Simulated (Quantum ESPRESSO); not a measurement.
# Band extrema and thermoelectric coefficients of HfPbS3 (invented, perovskite type)

How do electrons and holes move in HfPbS3 (invented, perovskite type)? Find the band edges, their curvature and the transport coefficients against doping.

Program: Quantum ESPRESSO 7.5. Level of theory: DFT PBE, scalar-relativistic, plane waves, SG15 norm-conserving pseudopotentials. Results are calculated unless marked as measured.

Report form: the programs' logs are mostly left out.

## Step 1: Starting point

It takes space group Pm-3m (No. 221, cubic). Conventional cell: a = 5.100 Å, b = 5.100 Å, c = 5.100 Å, α = 90.00°, β = 90.00°, γ = 90.00°. Nearest to Pb lie 12 S at 3.61 Å. Hf has 6 S at 2.55 Å nearest. Nearest to S lie 2 Hf at 2.55 Å. Farther neighbours and most contacts between anions are not listed.

## Step 2: A first look on a coarse mesh

A coarse mesh with broad smearing shows cheaply whether there is a gap and how far the cell is from rest. The later settings follow from it.

File probe.in:

```
&control
   calculation = 'scf'
   prefix = 'x'
   outdir = './tmp'
   pseudo_dir = './pseudo'
   tprnfor = .true.
   tstress = .true.
   verbosity = 'high'
/
&system
   ibrav = 0
   nat = 5
   ntyp = 3
   ecutwfc = 60.0
   occupations = 'smearing'
   smearing = 'gaussian'
   degauss = 0.01
/
&electrons
   conv_thr = 1.0d-07
   mixing_beta = 0.7
   electron_maxstep = 100
/
ATOMIC_SPECIES
 Pb    207.2000  Pb.upf
 Hf    178.4900  Hf.upf
 S      32.0600  S.upf
CELL_PARAMETERS angstrom
     5.100000000    0.000000000    0.000000000
     0.000000000    5.100000000    0.000000000
     0.000000000    0.000000000    5.100000000
ATOMIC_POSITIONS crystal
 Pb     0.000000000   0.000000000   0.000000000
 Hf     0.500000000   0.500000000   0.500000000
 S      0.500000000   0.500000000   0.000000000
 S      0.500000000   0.000000000   0.500000000
 S      0.000000000   0.500000000   0.500000000
K_POINTS automatic
 4 4 4 0 0 0
```

Started as:

```bash
> OMP_NUM_THREADS=1 mpirun -n 4 pw.x -nk 4 -in probe.in > probe.out
```

Run time: 15 s. Hardware: 4 MPI ranks of Intel Xeon Platinum 8259CL at 2.50GHz (Skylake/Cascade Lake), shared host; peak memory 0.12 GiB.

A gap read on the k-mesh alone can miss the band edges.

Numbers from this step:

| Item | Value |
| --- | --- |
| free energy | -8462.8787 eV |
| energy per atom | -1692.5757 eV |
| volume per atom | 26.53 Å³ |
| pressure | -5.085 GPa |
| gap on the ground-state mesh | 0.6936 eV |

The cell starts stretched (-5.1 GPa), and the mesh shows a gap of 0.69 eV.

## Step 3: Relaxing the structure

Gaps and masses hang on the geometry, which is therefore relaxed at this level first.

File relax.in:

```
&control
   calculation = 'vc-relax'
   prefix = 'x'
   outdir = './tmp'
   pseudo_dir = './pseudo'
   tprnfor = .true.
   tstress = .true.
   forc_conv_thr = 2.0d-05
   etot_conv_thr = 1.0d-07
   nstep = 40
/
&system
   ibrav = 0
   nat = 5
   ntyp = 3
   ecutwfc = 60.0
   occupations = 'fixed'
   nbnd = 31
/
&electrons
   conv_thr = 1.0d-11
   mixing_beta = 0.7
   electron_maxstep = 100
/
&ions
/
&cell
   press_conv_thr = 0.1
/
ATOMIC_SPECIES
 Pb    207.2000  Pb.upf
 Hf    178.4900  Hf.upf
 S      32.0600  S.upf
CELL_PARAMETERS angstrom
     5.100000000    0.000000000    0.000000000
     0.000000000    5.100000000    0.000000000
     0.000000000    0.000000000    5.100000000
ATOMIC_POSITIONS crystal
 Pb     0.000000000   0.000000000   0.000000000
 Hf     0.500000000   0.500000000   0.500000000
 S      0.500000000   0.500000000   0.000000000
 S      0.500000000   0.000000000   0.500000000
 S      0.000000000   0.500000000   0.500000000
K_POINTS automatic
 6 6 6 0 0 0
```

Started as:

```bash
> OMP_NUM_THREADS=1 mpirun -n 4 pw.x -nk 4 -in relax.in > relax.out
```

The job ended after 2.8 min (4 MPI ranks; peak memory 0.12 GiB; 11 min of CPU time).

The steps of the relaxation:

| step | energy less that of the first step (eV) | largest force (eV/Å) | volume (Å³) |
| --- | --- | --- | --- |
| 1 | 0.0000 | 0.0000 | 132.65 |
| 2 | -0.0947 | 0.0000 | 129.20 |
| 3 | -0.1664 | 0.0000 | 124.12 |
| 4 | -0.1700 | 0.0000 | 122.65 |
| 5 | -0.1700 | 0.0000 | 122.77 |
| 6 | -0.1700 | 0.0000 | 122.77 |
| 7 | -0.1660 | 0.0000 | 122.77 |

```
conventional cell, symmetrised  before  after  change
                         a (Å)   5.100  4.970  -2.5 %
                         b (Å)   5.100  4.970  -2.5 %
                         c (Å)   5.100  4.970  -2.5 %
              volume (Å³/atom)   26.53  24.55  -7.5 %
```

This step gave:

| Quantity | Value |
| --- | --- |
| free energy | -8463.0724 eV |
| energy per atom | -1692.6145 eV |
| volume per atom | 24.55 Å³ |
| pressure | -0.037 GPa |
| gap on the ground-state mesh | 0.7113 eV |

The cell shrank by 7.5 % in volume.

## Step 4: Ground state

The self-consistent density of the unstrained cell, on which its band runs build.

File scf.in:

```
&control
   calculation = 'scf'
   prefix = 'x'
   outdir = './tmp'
   pseudo_dir = './pseudo'
   tprnfor = .true.
   tstress = .true.
/
&system
   ibrav = 0
   nat = 5
   ntyp = 3
   ecutwfc = 60.0
   occupations = 'fixed'
   nbnd = 31
/
&electrons
   conv_thr = 1.0d-12
   mixing_beta = 0.7
   electron_maxstep = 100
/
ATOMIC_SPECIES
 Pb    207.2000  Pb.upf
 Hf    178.4900  Hf.upf
 S      32.0600  S.upf
CELL_PARAMETERS angstrom
     4.970055794    0.000000000    0.000000000
     0.000000000    4.970055794    0.000000000
     0.000000000    0.000000000    4.970055794
ATOMIC_POSITIONS crystal
 Pb     0.000000000   0.000000000   0.000000000
 Hf     0.500000000   0.500000000   0.500000000
 S      0.500000000   0.500000000   0.000000000
 S      0.500000000   0.000000000   0.500000000
 S      0.000000000   0.500000000   0.500000000
K_POINTS automatic
 6 6 6 0 0 0
```

Started as:

```bash
> OMP_NUM_THREADS=1 mpirun -n 4 pw.x -nk 4 -in scf.in > scf.out
```

Wall time 30 s (4 MPI ranks); peak memory 0.12 GiB; 2 min of CPU time.

At this level the gap is 0.71 eV on the k-mesh of the self-consistent run, which can miss the band edges.

## Step 5: Bands over the whole zone

A mesh of 10×10×10 points at fixed density shows where the extrema lie and feeds the interpolation.

nscf.in, as its differences from scf.in of step 4:

```diff
@@ -1,3 +1,4 @@
 &control
-   calculation = 'scf'
+  verbosity = 'high'
+   calculation = 'nscf'
    prefix = 'x'
@@ -5,6 +6,5 @@
    pseudo_dir = './pseudo'
-   tprnfor = .true.
-   tstress = .true.
 /
 &system
+  nbnd = 40
    ibrav = 0
@@ -14,5 +14,6 @@
    occupations = 'fixed'
-   nbnd = 31
 /
 &electrons
+  diago_full_acc = .true.
+  diago_thr_init = 1.0d-9
    conv_thr = 1.0d-12
@@ -36,2 +37,2 @@
 K_POINTS automatic
- 6 6 6 0 0 0
+ 10 10 10 0 0 0
```

Started as:

```bash
> OMP_NUM_THREADS=1 mpirun -n 4 pw.x -nk 4 -in nscf.in > nscf.out
```

It took 64 s on 4 MPI ranks; peak memory 0.09 GiB; 4.2 min of CPU time.

This step gave:

```
gap on the band mesh : 0.7113 eV
```

## Step 6: Bands along a path

Eigenvalues along a path through the zone show the dispersion between the points of the mesh.

A path through the symmetry points, for the eye.

bands.in, as its differences from nscf.in of step 5:

```diff
@@ -2,3 +2,3 @@
   verbosity = 'high'
-   calculation = 'nscf'
+   calculation = 'bands'
    prefix = 'x'
@@ -36,3 +36,12 @@
  S      0.000000000   0.500000000   0.500000000
-K_POINTS automatic
- 10 10 10 0 0 0
+K_POINTS crystal
+ 50
+   0.000000000  0.000000000  0.000000000 1
+   0.000000000  0.062500000  0.000000000 1
+   0.000000000  0.125000000  0.000000000 1
+   0.000000000  0.187500000  0.000000000 1
+   0.000000000  0.250000000  0.000000000 1
+   0.000000000  0.312500000  0.000000000 1
+   0.000000000  0.375000000  0.000000000 1
+   0.000000000  0.437500000  0.000000000 1
+      [... 42 more points cut here ...]
```

Started as:

```bash
> OMP_NUM_THREADS=1 mpirun -n 4 pw.x -nk 4 -in bands.in > bands.out
```

Run time: 59 s. Hardware: 4 MPI ranks; peak memory 0.09 GiB; 3.9 min of CPU time.

The electronic bands at the labelled points (eV, zero at the Fermi or highest occupied level of the dense run; v1 is the highest filled band, c1 the lowest empty one):

```
    point     v4     v3     v2     v1    c1    c2    c3    c4
        Γ  -1.21  -0.82  -0.82  -0.82  0.81  0.81  0.81  3.32
  halfway  -1.64  -1.42  -0.85  -0.85  0.85  1.88  2.11  2.11
        X  -1.62  -1.39  -0.74  -0.74  0.71  0.89  2.22  2.22
  halfway  -1.98  -1.91  -1.57  -0.68  1.57  1.73  2.19  2.48
        M  -2.55  -2.55  -2.24   0.00  0.98  2.65  2.65  3.41
  halfway  -1.96  -1.53  -1.36  -0.83  1.52  1.97  2.23  2.24
        Γ  -1.21  -0.82  -0.82  -0.82  0.81  0.81  0.81  3.32
  halfway  -2.49  -0.98  -0.98  -0.67  0.77  2.16  2.16  2.87
        R  -3.87   0.00   0.00   0.00  2.50  2.50  2.50  5.10
  halfway  -3.13  -1.11  -0.81  -0.53  1.49  1.67  2.41  3.37
        X  -1.62  -1.39  -0.74  -0.74  0.71  0.89  2.22  2.22
jump to R  -3.87   0.00   0.00   0.00  2.50  2.50  2.50  5.10
  halfway  -3.29  -0.79  -0.79   0.00  1.85  2.23  2.23  4.35
        M  -2.55  -2.55  -2.24   0.00  0.98  2.65  2.65  3.41
```

On this path the gap is indirect, 0.71 eV, with the valence top at R and the conduction bottom at X. The least direct gap is 0.98 eV.

## Step 7: Search between mesh points

An extremum need not lie on a mesh point. Small steps around each candidate give slope and curvature, and a Newton step moves towards the true extremum.

bands.in, as its differences from that of step 6:

```diff
@@ -37,11 +37,21 @@
 K_POINTS crystal
- 50
-   0.000000000  0.000000000  0.000000000 1
-   0.000000000  0.062500000  0.000000000 1
-   0.000000000  0.125000000  0.000000000 1
-   0.000000000  0.187500000  0.000000000 1
-   0.000000000  0.250000000  0.000000000 1
-   0.000000000  0.312500000  0.000000000 1
-   0.000000000  0.375000000  0.000000000 1
-   0.000000000  0.437500000  0.000000000 1
-      [... 42 more points cut here ...]
+ 19
+   0.200000000  0.200000000  0.300000000 1
+   0.250000000  0.200000000  0.300000000 1
+   0.200000000  0.250000000  0.300000000 1
+   0.200000000  0.200000000  0.350000000 1
+   0.235355339  0.235355339  0.300000000 1
+   0.235355339  0.164644661  0.300000000 1
+   0.235355339  0.200000000  0.335355339 1
+   0.235355339  0.200000000  0.264644661 1
+   0.200000000  0.235355339  0.335355339 1
+   0.200000000  0.235355339  0.264644661 1
+   0.150000000  0.200000000  0.300000000 1
+   0.200000000  0.150000000  0.300000000 1
+   0.200000000  0.200000000  0.250000000 1
+   0.164644661  0.164644661  0.300000000 1
+   0.164644661  0.235355339  0.300000000 1
+   0.164644661  0.200000000  0.264644661 1
+   0.164644661  0.200000000  0.335355339 1
+   0.200000000  0.164644661  0.264644661 1
+   0.200000000  0.164644661  0.335355339 1
```

Wall time 22 s (4 MPI ranks); peak memory 0.09 GiB.

## Step 8: Locating the extrema

File bands.in:

```
&control
  verbosity = 'high'
   calculation = 'bands'
   prefix = 'x'
   outdir = './tmp'
   pseudo_dir = './pseudo'
/
&system
  nbnd = 40
   ibrav = 0
   nat = 5
   ntyp = 3
   ecutwfc = 60.0
   occupations = 'fixed'
/
&electrons
  diago_full_acc = .true.
  diago_thr_init = 1.0d-9
   conv_thr = 1.0d-12
   mixing_beta = 0.7
   electron_maxstep = 100
/
ATOMIC_SPECIES
 Pb    207.2000  Pb.upf
 Hf    178.4900  Hf.upf
 S      32.0600  S.upf
CELL_PARAMETERS angstrom
     4.970055794    0.000000000    0.000000000
     0.000000000    4.970055794    0.000000000
     0.000000000    0.000000000    4.970055794
ATOMIC_POSITIONS crystal
 Pb     0.000000000   0.000000000   0.000000000
 Hf     0.500000000   0.500000000   0.500000000
 S      0.500000000   0.500000000   0.000000000
 S      0.500000000   0.000000000   0.500000000
 S      0.000000000   0.500000000   0.500000000
K_POINTS crystal
 19
   0.241207420  0.241207420  0.252788803 1
   0.257874086  0.241207420  0.252788803 1
   0.241207420  0.257874086  0.252788803 1
   0.241207420  0.241207420  0.269455469 1
   0.252992533  0.252992533  0.252788803 1
   0.252992533  0.229422306  0.252788803 1
   0.252992533  0.241207420  0.264573916 1
   0.252992533  0.241207420  0.241003690 1
   0.241207420  0.252992533  0.264573916 1
   0.241207420  0.252992533  0.241003690 1
   0.224540753  0.241207420  0.252788803 1
   0.241207420  0.224540753  0.252788803 1
   0.241207420  0.241207420  0.236122136 1
   0.229422306  0.229422306  0.252788803 1
   0.229422306  0.252992533  0.252788803 1
   0.229422306  0.241207420  0.241003690 1
   0.229422306  0.241207420  0.264573916 1
   0.241207420  0.229422306  0.241003690 1
   0.241207420  0.229422306  0.264573916 1
```

Run time: 22 s. Hardware: 4 MPI ranks; peak memory 0.09 GiB; 87 s of CPU time.

## Step 9: Effective masses

Central differences along 13 directions give the curvature at each extremum. Two step lengths are used, which the caption names.

File bands.in:

```
&control
  verbosity = 'high'
   calculation = 'bands'
   prefix = 'x'
   outdir = './tmp'
   pseudo_dir = './pseudo'
/
&system
  nbnd = 40
   ibrav = 0
   nat = 5
   ntyp = 3
   ecutwfc = 60.0
   occupations = 'fixed'
/
&electrons
  diago_full_acc = .true.
  diago_thr_init = 1.0d-9
   conv_thr = 1.0d-12
   mixing_beta = 0.7
   electron_maxstep = 100
/
ATOMIC_SPECIES
 Pb    207.2000  Pb.upf
 Hf    178.4900  Hf.upf
 S      32.0600  S.upf
CELL_PARAMETERS angstrom
     4.970055794    0.000000000    0.000000000
     0.000000000    4.970055794    0.000000000
     0.000000000    0.000000000    4.970055794
ATOMIC_POSITIONS crystal
 Pb     0.000000000   0.000000000   0.000000000
 Hf     0.500000000   0.500000000   0.500000000
 S      0.500000000   0.500000000   0.000000000
 S      0.500000000   0.000000000   0.500000000
 S      0.000000000   0.500000000   0.500000000
K_POINTS crystal
 212
   0.000000000  0.000000000 -0.500000000 1
   0.031640358  0.000000000 -0.500000000 1
   0.000000000  0.031640358 -0.500000000 1
   0.000000000  0.000000000 -0.468359642 1
   0.022373112  0.022373112 -0.500000000 1
   0.022373112 -0.022373112 -0.500000000 1
   0.022373112  0.000000000 -0.477626888 1
   0.022373112  0.000000000 -0.522373112 1
      [... 204 more points cut here ...]
```

Wall time 4.5 min (4 MPI ranks); peak memory 0.09 GiB.

Numbers from this step:

| Quantity | Value |
| --- | --- |
| gap | 0.7113 eV |
| least direct gap at the extrema | 1.429 eV |

Principal masses from central differences at 0.008 and 0.03 1/Å; none where several bands meet, where no mass tensor could be fitted or where the gap at the point is too small for a parabola; 0.04 and 0.08 1/Å away from Γ, extrapolated to zero step, since the plane-wave count jumps with k. Band extrema:

```csv
band,point,k1,k2,k3,valleys in the zone,degeneracy,E - E_VBM (eV),direct gap there (eV),m1 (m_e),m2 (m_e),m3 (m_e),DOS mass of one valley (m_e),conductivity mass (m_e),non-parabolicity (1/eV)
conduction,X,0,0,0.5,3,1,0.7113,1.454,0.232,0.25,0.25,0.244,0.244,-
conduction,Γ,0,0,0,1,3,0.813,1.633,-,-,-,-,-,-
conduction,Γ-R 0.51,0.2537,0.2537,0.2526,8,1,0.7673,1.429,0.231,0.301,0.305,0.277,0.274,-
valence,R,0.5,0.5,0.5,1,3,0,2.497,-,-,-,-,-,-
```

Cartesian directions of the cell. Directional masses, by row:

```
      band     point  branch from the edge  offset from the edge (eV)  m along 100 (m_e)  m along 010 (m_e)  m along 001 (m_e)  m along 110 (m_e)  m along 101 (m_e)  m along 011 (m_e)  m along 111 (m_e)
conduction         X                     1                          0              0.245              0.245              0.234              0.257              0.239              0.239              0.244
conduction         Γ                     1                          0               6.77               6.77               6.77              0.359              0.359              0.359              0.276
conduction         Γ                     2                          0              0.168              0.168              0.168                0.3                0.3                0.3              0.243
conduction         Γ                     3                          0              0.168              0.168              0.168              0.172              0.172              0.172              0.243
conduction  Γ-R 0.51                     1                          0              0.274              0.274              0.274               0.25              0.251              0.251              0.231
   valence         R                     1                          0                  -                  -                  -               1.58               1.58               1.58               1.19
   valence         R                     2                          0              0.534              0.534              0.534              0.803              0.803              0.803              0.688
   valence         R                     3                          0              0.534              0.534              0.534              0.534              0.534              0.534              0.688
```

Band alignment, in eV, zero at the valence-band maximum:

```csv
,energy (eV)
conduction X,0.71
conduction Γ,0.81
conduction Γ,0.81
conduction Γ,0.81
conduction Γ-R 0.51,0.77
valence R,0.00
valence R,0.00
valence R,0.00
```

The refined gap is 0.711 eV, within a few meV of the value on the ground-state mesh. The valence top is threefold here, which spin–orbit coupling would split.

(Continued in part 2 of 2.)

[Launcher and loader lines and one remark on files are left out of these logs.]

[Logs are printed without paths, hosts, clocks, repeated set-up lines and the standing remarks that a program may print on its own settings, such as how far it seeks lower states.]

[Hosts, paths, dates, database ids (printed as entryN), source tags and the programs' standing remarks are cut or masked in the printed files.]
